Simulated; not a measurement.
# Li on Pb(111): change of the work function, part 3 of 5

Aim: the work function of Pb(111) at several coverages of Li (hcp site), and the dipole that each adsorbate carries.

Plane-wave DFT, PBE, built-in PAW (the session's first sound run).

So far, work function, upper face (eV): step 2 (the clean slab) 3.75; step 3 (17 atoms, coverage 0.25 ML, cell 2x2) 2.38.

## (4) The covered slab, k-mesh 5×5×1, coverage 0.5 ML

System of this step: Li/Pb(111). The cell holds 18 atoms: 16 Pb and 2 Li. Its edges and angles: a = 7.000 Å, b = 7.000 Å, c = 28.730 Å, α = 90.0°, β = 90.0°, γ = 60.0°. Vacuum lies along c.

Another coverage, to see how the dipoles act on each other as their distance changes.

input.yaml reads:

```yaml
crystal:
  lattice:
    - [7.0003571338, 1.0e-10, 0.0]
    - [3.5001785668, 6.0624871134, 0.0]
    - [0.0, 0.0, 28.7299304783]
  atoms:
    - { symbol: Pb, position: [0.0, 0.0, 0.3132621573] }
    - { symbol: Pb, position: [0.1666666667, 0.1666666667, 0.4127362523] }
    - { symbol: Pb, position: [0.3333333333, 0.3333333333, 0.5174853928] }
    - { symbol: Pb, position: [0.0, 0.0, 0.6154611594] }
    - { symbol: Pb, position: [0.0, 0.5, 0.3132621573] }
    - { symbol: Pb, position: [0.1666666667, 0.6666666667, 0.4127362523] }
    - { symbol: Pb, position: [0.3333333333, 0.8333333333, 0.5174853928] }
    - { symbol: Pb, position: [0.0, 0.5, 0.6154611594] }
    - { symbol: Pb, position: [0.5, 0.0, 0.3132621573] }
    - { symbol: Pb, position: [0.6666666667, 0.1666666667, 0.4127362523] }
    - { symbol: Pb, position: [0.8333333333, 0.3333333333, 0.5174853928] }
    - { symbol: Pb, position: [0.5, 0.0, 0.6154611594] }
    - { symbol: Pb, position: [0.5, 0.5, 0.3132621573] }
    - { symbol: Pb, position: [0.6666666667, 0.6666666667, 0.4127362523] }
    - { symbol: Pb, position: [0.8333333333, 0.8333333333, 0.5174853928] }
    - { symbol: Pb, position: [0.5, 0.5, 0.6154611594] }
    - { symbol: Li, position: [0.3333333333, 0.3333333333, 0.6867378427] }
    - { symbol: Li, position: [0.8333333333, 0.3333333333, 0.6867378427] }
kpoints:
  mp_grid: { grid: [5, 5, 1] }
hamiltonian:
  xc: pbe
scf:
  occupations: { method: fermi_dirac, width: 0.1 }
  convergence: { dr2_threshold: 1.0e-08 }
efield:
  axis: 3
  dipole_correction: true
  ramp_position: 0.97
  ramp_width: 0.06
relax:
  f_tol: 0.02
  max_steps: 60
  constraints: [{ sites: [0, 1, 4, 5, 8, 9, 12, 13] }]
output:
  bader: true
  dos: { projected: true, e_range: [-8, 4] }
  write_potential: true
  write_density: true
  volumetric_format: npy
```

The run is started by

```
> dft run input.yaml --threads 4 --pin off --max-ram 12288MiB --backend cpu --events-out ev --progress --plain --runs-dir out
```

Numbers of over 12 decimals in the logs are rounded to 6 here.

Output:

```text
[...]
Crystal: 18 atoms, lattice volume = 1219.286 Å³
Basis set: ecut = 420 eV, 23839 PW (Γ), exchange–correlation on 96×96×400 points (8 copies of the dense FFT grid, shifted against one another)
Bands: 138, of which v1, the nominal top of the filled ones, is band 115 counted from 1 (114 counted from 0)
Symmetry: 4 space group operations
[...]
k-points: 9 of 25 (time reversal used)
[...]
SCF iter   1: F=—  HF=-190910.328255 eV  |F-HF|=—  |Δ(HF+E_count)|=         —  Δρ=1.47e-3  dr2=1.81e0  ethr=1.77e-3  p=0.363 e·Å  D=5.39e-2 V/Å  ΔV_dip=-1.55 eV  dr2_dipole=1.38e0  V_vac-E_F(+/−)=2.20/3.75 eV  ⟨swp⟩=8.7  Hψ=5980  notcnv=0  defer=2
[...]
SCF iter  10: F=-190910.276630 eV  HF=-190910.276630 eV  |F-HF|=1.72e-9  |Δ(HF+E_count)|=   1.04e-8  Δρ=3.15e-7  dr2=4.52e-9  ethr=4.35e-12  p=0.263 e·Å  D=3.91e-2 V/Å  ΔV_dip=-1.12 eV  dr2_dipole=3.65e-10  V_vac-E_F(+/−)=2.52/3.64 eV  ⟨swp⟩=11.8  Hψ=8708  notcnv=0
SCF 1 converged in 10 iterations: F = -190910.276630 eV  dr2 = 4.52e-9
[...]
relax step   1: F+E_penalty+E_count = -190910.27662991 eV  Δ(F+E_penalty+E_count) = +0.000e0 eV  max|allowed force component| = 2.691e-1 eV/Å  Δτ_max = 0.0000 Å  (10 SCF iters, accepted)
[...]
SCF iter   9: F=-190910.315039 eV  HF=-190910.315039 eV  |F-HF|=3.11e-9  |Δ(HF+E_count)|=   2.50e-9  Δρ=3.01e-7  dr2=4.72e-9  ethr=4.35e-12  p=0.259 e·Å  D=3.85e-2 V/Å  ΔV_dip=-1.11 eV  dr2_dipole=1.38e-9  V_vac-E_F(+/−)=2.54/3.65 eV  ⟨swp⟩=9.7  Hψ=9316  notcnv=0
SCF 2 converged in 9 iterations: F = -190910.315039 eV  dr2 = 4.72e-9
relax step   2: F+E_penalty+E_count = -190910.31503894 eV  Δ(F+E_penalty+E_count) = -3.841e-2 eV  max|allowed force component| = 4.014e-2 eV/Å  Δτ_max = 0.0691 Å  (9 SCF iters, accepted)
SCF iter   1: F=—  HF=-190910.319215 eV  |F-HF|=—  |Δ(HF+E_count)|=         —  Δρ=2.26e-4  dr2=1.55e-3  ethr=3.23e-5  p=0.259 e·Å  D=3.85e-2 V/Å  ΔV_dip=-1.11 eV  dr2_dipole=8.29e-5  V_vac-E_F(+/−)=2.54/3.65 eV  ⟨swp⟩=4.0  Hψ=2236  notcnv=0  defer=6
[...]
SCF iter   7: F=-190910.319119 eV  HF=-190910.319119 eV  |F-HF|=2.50e-9  |Δ(HF+E_count)|=   4.72e-8  Δρ=6.23e-7  dr2=8.93e-9  ethr=4.35e-12  p=0.261 e·Å  D=3.88e-2 V/Å  ΔV_dip=-1.11 eV  dr2_dipole=7.56e-11  V_vac-E_F(+/−)=2.53/3.65 eV  ⟨swp⟩=10.4  Hψ=10187  notcnv=0
SCF 3 converged in 7 iterations: F = -190910.319119 eV  dr2 = 8.93e-9
relax step   3: F+E_penalty+E_count = -190910.31911918 eV  Δ(F+E_penalty+E_count) = -4.080e-3 eV  max|allowed force component| = 1.819e-2 eV/Å  Δτ_max = 0.0269 Å  (7 SCF iters, accepted)
SCF iter   1: F=—  HF=-190910.320822 eV  |F-HF|=—  |Δ(HF+E_count)|=         —  Δρ=2.80e-4  dr2=5.76e-3  ethr=8.99e-6  p=0.261 e·Å  D=3.88e-2 V/Å  ΔV_dip=-1.11 eV  dr2_dipole=1.80e-3  V_vac-E_F(+/−)=2.53/3.64 eV  ⟨swp⟩=4.4  Hψ=3227  notcnv=0  defer=6
[...]
SCF iter   8: F=-190910.320360 eV  HF=-190910.320360 eV  |F-HF|=2.79e-9  |Δ(HF+E_count)|=   3.39e-8  Δρ=3.30e-7  dr2=5.37e-9  ethr=4.35e-12  p=0.264 e·Å  D=3.92e-2 V/Å  ΔV_dip=-1.13 eV  dr2_dipole=1.35e-9  V_vac-E_F(+/−)=2.52/3.64 eV  ⟨swp⟩=11.9  Hψ=8153  notcnv=0
SCF 4 converged in 8 iterations: F = -190910.320360 eV  dr2 = 5.37e-9
relax step   4: F+E_penalty+E_count = -190910.32035978 eV  Δ(F+E_penalty+E_count) = -1.241e-3 eV  max|allowed force component| = 6.040e-3 eV/Å  Δτ_max = 0.0356 Å  (8 SCF iters, accepted)
[...]
SCF converged after 8 iterations
Free energy (F): -190910.320360 eV
[...]
Internal energy: -190909.965589 eV  (E = F + TS)
E sigma→0 (E₀):  -190910.142974 eV
Entropy (-TS):   -0.354771 eV (-19.710 meV/atom)
Fermi energy:    2.704544 eV
Dipole field:    D = 0.039215 V/Å  (p = 0.264241 e·Å, saw-weighted, corrected)
Work function:   Φ+ = 2.5180 eV   Φ− = 3.6447 eV
[...]
--- Forces (eV/Å), atoms counted from 1 ---
  atom   1  Pb     0.00000000    -0.00729197     0.08756456
  atom   2  Pb    -0.00000000     0.01816292    -0.09175705
  atom   3  Pb    -0.00000000     0.00272924    -0.00603986
  atom   4  Pb     0.00000000    -0.00100933     0.00162128
  atom   5  Pb    -0.00000000     0.00217089     0.10680195
  atom   6  Pb     0.00000000    -0.01206587    -0.10310295
  atom   7  Pb     0.00000000    -0.00216117     0.00235554
  atom   8  Pb     0.00000000    -0.00472150     0.00331997
  atom   9  Pb     0.00000000    -0.00729197     0.08756456
  atom  10  Pb    -0.00000000     0.01816292    -0.09175705
  atom  11  Pb    -0.00000000     0.00272924    -0.00603986
  atom  12  Pb     0.00000000    -0.00100933     0.00162128
  atom  13  Pb    -0.00000000     0.00217089     0.10680195
  atom  14  Pb     0.00000000    -0.01206587    -0.10310295
  atom  15  Pb     0.00000000    -0.00216117     0.00235554
  atom  16  Pb     0.00000000    -0.00472150     0.00331997
  atom  17  Li    -0.00000000     0.00418679    -0.00078117
  atom  18  Li    -0.00000000     0.00418679    -0.00078117
  max |Σ_I F_I| component: 3.54e-5 eV/Å
--- Band table (eV; the first three rows and the last of 9) ---
  k-point 0: bands = [... 111 lower, 0.7493, 2.6023, 2.8696, 3.0877, 3.1379, 3.7507, 3.7671, 3.7816, ... 19 higher]
  k-point 1: bands = [... 111 lower, 1.4327, 2.1292, 2.5660, 2.7401, 2.8212, 3.5184, 3.6708, 3.8063, ... 19 higher]
  k-point 2: bands = [... 111 lower, 1.9223, 2.1674, 2.1934, 2.8020, 2.9179, 2.9978, 3.1474, 3.2047, ... 19 higher]
  k-point 8: bands = [... 111 lower, 2.0277, 2.4469, 2.5510, 2.5690, 2.6073, 2.7975, 2.9070, 3.1208, ... 19 higher]
--- Relaxed structure (4 steps of the walk, 4 accepted, 0 SCFs on fresh bases) ---
  F+E_penalty+E_count = -190910.32035978 eV   max|allowed force component| = 6.040e-3 eV/Å
  atoms:
    - { symbol: Pb, position: [-7.709882116350023e-19, 0.0, 0.313262] }
    - { symbol: Pb, position: [0.166667, 0.166667, 0.412736] }
    - { symbol: Pb, position: [0.336261, 0.327477, 0.517217] }
    - { symbol: Pb, position: [0.00761541, -0.015231, 0.616028] }
    - { symbol: Pb, position: [-2.7755575615628914e-17, 0.500000, 0.313262] }
    - { symbol: Pb, position: [0.166667, 0.6666666667, 0.412736] }
    - { symbol: Pb, position: [0.331603, 0.836795, 0.517147] }
    - { symbol: Pb, position: [-0.00431222, 0.508624, 0.612853] }
    - { symbol: Pb, position: [0.5, 0.0, 0.313262] }
    - { symbol: Pb, position: [0.666667, 0.166667, 0.412736] }
    - { symbol: Pb, position: [0.836261, 0.327477, 0.517217] }
    - { symbol: Pb, position: [0.507615, -0.015231, 0.616028] }
    - { symbol: Pb, position: [0.500000, 0.500000, 0.313262] }
    - { symbol: Pb, position: [0.666667, 0.6666666667, 0.412736] }
    - { symbol: Pb, position: [0.831603, 0.836795, 0.517147] }
    - { symbol: Pb, position: [0.495688, 0.508624, 0.612853] }
    - { symbol: Li, position: [0.328413, 0.343173, 0.685187] }
    - { symbol: Li, position: [0.828413, 0.343173, 0.685187] }
--- Bader charges: 18 sites ---
  site symbol  charge [e]  shift [e]
     0     Pb      0.0078     0.0000
     1     Pb     -0.0185     0.0000
     2     Pb      0.0429     0.0000
     3     Pb     -0.2370     0.0002
     4     Pb      0.0015     0.0000
     5     Pb     -0.0084     0.0000
     6     Pb      0.0364     0.0000
     7     Pb     -0.6161     0.0003
     8     Pb      0.0078     0.0000
     9     Pb     -0.0184     0.0000
    10     Pb      0.0429     0.0000
    11     Pb     -0.2370     0.0002
    12     Pb      0.0015     0.0000
    13     Pb     -0.0084     0.0000
    14     Pb      0.0364     0.0000
    15     Pb     -0.6160     0.0003
    16     Li      0.7912     0.0005
    17     Li      0.7912     0.0005
  estimated error of the sums over rays = 4.1e-4 e
```

It took 4.2 min on 4 threads of Arm Neoverse V1, shared host; peak memory 3.9 GiB.

Relaxation path:

```
step  energy less that of the first step (eV)  largest force component (eV/Å)
   1                                   0.0000                          0.2691
   2                                  -0.0384                          0.0401
   3                                  -0.0425                          0.0182
   4                                  -0.0437                          0.0060
```

The run keeps the 4 symmetry operations that it works with, so distortions that break them were not tested.

The atoms that moved most (Å):

```csv
atom,dx,dy,dz,length
Pb4,0.000,-0.092,0.016,0.094
Pb12,0.000,-0.092,0.016,0.094
Pb16,0.000,0.052,-0.075,0.091
Pb8,0.000,0.052,-0.075,0.091
Li18,0.000,0.060,-0.045,0.074
Li17,0.000,0.060,-0.045,0.074
Pb11,0.000,-0.036,-0.008,0.036
Pb3,0.000,-0.036,-0.008,0.036
```

The relaxed structure:

```xyz
18
Lattice="7.0004 0.0000 0.0000 3.5002 6.0625 0.0000 0.0000 0.0000 28.7299" Properties=species:S:1:pos:R:3
Pb    0.0000    0.0000    9.0000
Pb    1.7501    1.0104   11.8579
Pb    3.5002    1.9853   14.8596
Pb    0.0000   -0.0923   17.6984
Pb    1.7501    3.0312    9.0000
Pb    3.5002    4.0417   11.8579
Pb    5.2503    5.0731   14.8576
Pb    1.7501    3.0835   17.6072
Pb    3.5002    0.0000    9.0000
Pb    5.2503    1.0104   11.8579
Pb    7.0004    1.9853   14.8596
Pb    3.5002   -0.0923   17.6984
Pb    5.2503    3.0312    9.0000
Pb    7.0004    4.0417   11.8579
Pb    8.7504    5.0731   14.8576
Pb    5.2503    3.0835   17.6072
Li    3.5002    2.0805   19.6854
Li    7.0004    2.0805   19.6854
```

Numbers from this step:

```yaml
energy_at_zero_smearing: -190910.1430 eV
work_function_upper_face: 2.518 eV
work_function_lower_face: 3.645 eV
dipole_along_the_normal: 0.2642 e·Å
step_between_the_vacuum_levels: -1.127 eV
```

The density of states has structure finer than the step of the table below, so its rows give means over 0.25 eV, whole bins alone (the curve runs from -8 to 1.98 eV). Peaks (eV: height): -7.910: 35.6, -7.550: 27.1, -7.310: 45.1, -7.010: 20.9, -6.860: 48.8, -0.900: 22.5, 1.320: 25.5.

Table of density of states by energy, zero at the Fermi level; means over each step:

```csv
energy (eV),density of states (states/eV a cell)
-7.75,7.37
-7.50,8.61
-7.25,17.0
-7.00,12.9
-6.75,4.99
-6.50,0
-6.25,0
-6.00,0
-5.75,0
-5.50,0
-5.25,0
-5.00,0
-4.75,0
-4.50,0
-4.25,0
-4.00,0.00638
-3.75,1.46
-3.50,3.73
-3.25,4.21
-3.00,6.60
-2.75,11.1
-2.50,12.3
-2.25,12.7
-2.00,13.4
-1.75,11.9
-1.50,10.6
-1.25,10.3
-1.00,7.55
-0.75,4.95
-0.50,8.04
-0.25,9.84
0.00,12.3
0.25,10.6
0.50,13.0
0.75,6.46
1.00,10.5
1.25,17.3
1.50,15.9
1.75,11.0
```

Projected DOS per atom over height of the atomic layer and energy from the Fermi level. Layers: Pb4 Pb4 Pb4 Pb4 Li2 from below.

Values in states/eV, 22 rows by 5 columns, each cell a mean:
```
0.73 0.64 0.70 0.56 0.30
1.00 0.79 1.00 0.96 0.50
0.49 0.34 0.48 0.48 0.35
0.73 0.49 0.47 0.81 0.47
0.74 0.62 0.50 0.70 0.43
0.44 0.35 0.46 0.59 0.10
0.52 0.39 0.22 0.52 0.07
0.76 0.63 0.53 0.69 0.19
0.86 0.75 0.68 0.80 0.09
0.60 0.81 0.85 0.78 0.06
0.48 0.64 0.71 0.74 0.06
0.18 0.27 0.33 0.31 0.04
0.06 0.13 0.18 0.14 0.02
0.00 0.00 0.00 0.00 0.00
0.00 0.00 0.00 0.00 0.00
0.00 0.00 0.00 0.00 0.00
0.00 0.00 0.00 0.00 0.00
0.00 0.00 0.00 0.00 0.00
0.00 0.00 0.00 0.00 0.00
0.63 0.68 0.58 0.47 0.00
0.78 0.66 0.63 0.75 0.02
0.79 0.72 0.65 0.74 0.03
```
Columns: height of the atomic layer (Å) from 9 to 19.7 (not evenly spaced); rows upwards: energy from the Fermi level (eV) from -7.96 to 1.95.

The relaxation took 4 steps and lowered the energy by 0.044 eV; the largest force on the free atoms ends at 0.0060 eV/Å.

The covered face has 2.52 eV, -1.23 eV against the clean one; the bare back face has moved by -0.10 eV, a measure of how thin the slab is.

## (5) Adsorbate added, k-mesh 10×10×1, coverage 1 ML

System of this step: Li/Pb(111). The cell holds 5 atoms: 4 Pb and 1 Li. Its edges and angles: a = 3.500 Å, b = 3.500 Å, c = 28.730 Å, α = 90.0°, β = 90.0°, γ = 60.0°. Vacuum lies along c.

Another coverage, to see how the dipoles act on each other as their distance changes.

input.yaml, the sections that differ from step 4:

```yaml
crystal:
  lattice:
    - [3.5001785669, 0.0, 0.0]
    - [1.7500892834, 3.0312435567, 0.0]
    - [0.0, 0.0, 28.7299304783]
  atoms:
    - { symbol: Pb, position: [0.0, 0.0, 0.3132621573] }
    - { symbol: Pb, position: [0.3333333333, 0.3333333333, 0.4127362523] }
    - { symbol: Pb, position: [0.6666666667, 0.6666666667, 0.5174853928] }
    - { symbol: Pb, position: [0.0, 0.0, 0.6154611594] }
    - { symbol: Li, position: [0.6666666667, 0.6666666667, 0.6867378427] }
kpoints:
  mp_grid: { grid: [10, 10, 1] }
relax:
  f_tol: 0.02
  max_steps: 60
  constraints: [{ sites: [0, 1] }]
output:
  bader: true
  write_potential: true
  write_density: true
  volumetric_format: npy
# hamiltonian, scf, efield: as in step 4
```

Output:

```text
[...]
Crystal: 5 atoms, lattice volume = 304.822 Å³
Basis set: ecut = 420 eV, 5935 PW (Γ), exchange–correlation on 48×48×400 points (8 copies of the dense FFT grid, shifted against one another)
Bands: 36, of which v1, the nominal top of the filled ones, is band 30 counted from 1 (29 counted from 0)
Symmetry: 6 space group operations
[...]
- { symbol: Pb, position: [0.666667, 0.666667, 0.516770] }
[...]
- { symbol: Li, position: [0.666667, 0.666667, 0.697116] }
--- Bader charges: 5 sites ---
  site symbol  charge [e]  shift [e]
     0     Pb      0.0049     0.0000
     1     Pb     -0.0138     0.0000
     2     Pb      0.0489     0.0000
     3     Pb     -0.8185     0.0004
     4     Li      0.7783     0.0004
  estimated error of the sums over rays = 3.9e-4 e
[key lines of the parts left out:]
SCF converged after 8 iterations
Free energy (F): -47830.020861 eV
Fermi energy:    2.603628 eV
Dipole field:    D = 0.014435 V/Å  (p = 0.024317 e·Å, saw-weighted, corrected)
Work function:   Φ+ = 3.3154 eV   Φ− = 3.7301 eV
```

It took 20 s on 4 threads; peak memory 0.59 GiB; 79 s of CPU time.

Step by step:

```
step  energy less that of the first step (eV)  largest force component (eV/Å)
   1                                   0.0000                          0.3213
   2                                  -0.0344                          0.0957
   3                                  -0.0357                          0.0968
   4                                  -0.0387                          0.0133
```

The run keeps the 6 symmetry operations that it works with, so distortions that break them were not tested.

The atoms that moved most (Å):

```csv
atom,dx,dy,dz,length
Li5,0.000,0.000,0.298,0.298
Pb4,0.000,0.000,0.058,0.058
Pb3,0.000,0.000,-0.021,0.021
```

The relaxed structure:

```xyz
5
Lattice="3.5002 0.0000 0.0000 1.7501 3.0312 0.0000 0.0000 0.0000 28.7299" Properties=species:S:1:pos:R:3
Pb    0.0000    0.0000    9.0000
Pb    1.7501    1.0104   11.8579
Pb    3.5002    2.0208   14.8468
Pb    0.0000    0.0000   17.7406
Li    3.5002    2.0208   20.0281
```

The relaxation took 4 steps and lowered the energy by 0.039 eV; the largest force on the free atoms ends at 0.013 eV/Å.

The covered face has 3.32 eV, -0.43 eV against the clean one; the bare back face has moved by -0.01 eV, a measure of how thin the slab is.

## (6) Work function against coverage

This step: plane-wave DFT, PBE, built-in PAW; work function against coverage.

The runs are now put side by side.

Numbers from this step:

- work function of the clean face: 3.748 eV
- largest change of the work function: -1.368 eV

The work function of the covered face by coverage:

| coverage (adsorbates/nm²) | work function of the covered face (eV) |
| --- | --- |
| 0.00 | 3.75 |
| 2.36 | 2.38 |
| 4.71 | 2.52 |
| 9.43 | 3.32 |

The dipole per adsorbate comes from the change of the cell's dipole. Coverage, by row:

```csv
coverage (1/nm²),coverage (ML),work function (eV),change (eV),"dipole per adsorbate, positive end outwards (debye)",mean height of the added atoms over the highest substrate atom (Å)
2.356,0.25,2.38,-1.368,1.427,1.805
4.713,0.5,2.518,-1.23,0.638,1.987
9.425,1,3.315,-0.4326,0.118,2.288
```

[end of part 3 of 5]

[Logs are printed without paths, hosts, clocks, repeated set-up lines and the standing remarks that a program may print on its own settings, such as how far it seeks lower states.]

[Hosts, paths, dates, database ids (printed as entryN), source tags and the programs' standing remarks are cut or masked in the printed files.]

[Maps of the electrostatic potential energy from the program leave out the sawtooth potential of an applied field or a dipole correction, so their vacuum need not be flat; planar profiles and work functions include it.]

[The density of states shown here was stored with 400 of the rows of the run's finer table, so its peaks can read low, often by over a quarter, or be missed, and its means over a window can be off by a tenth or more.]
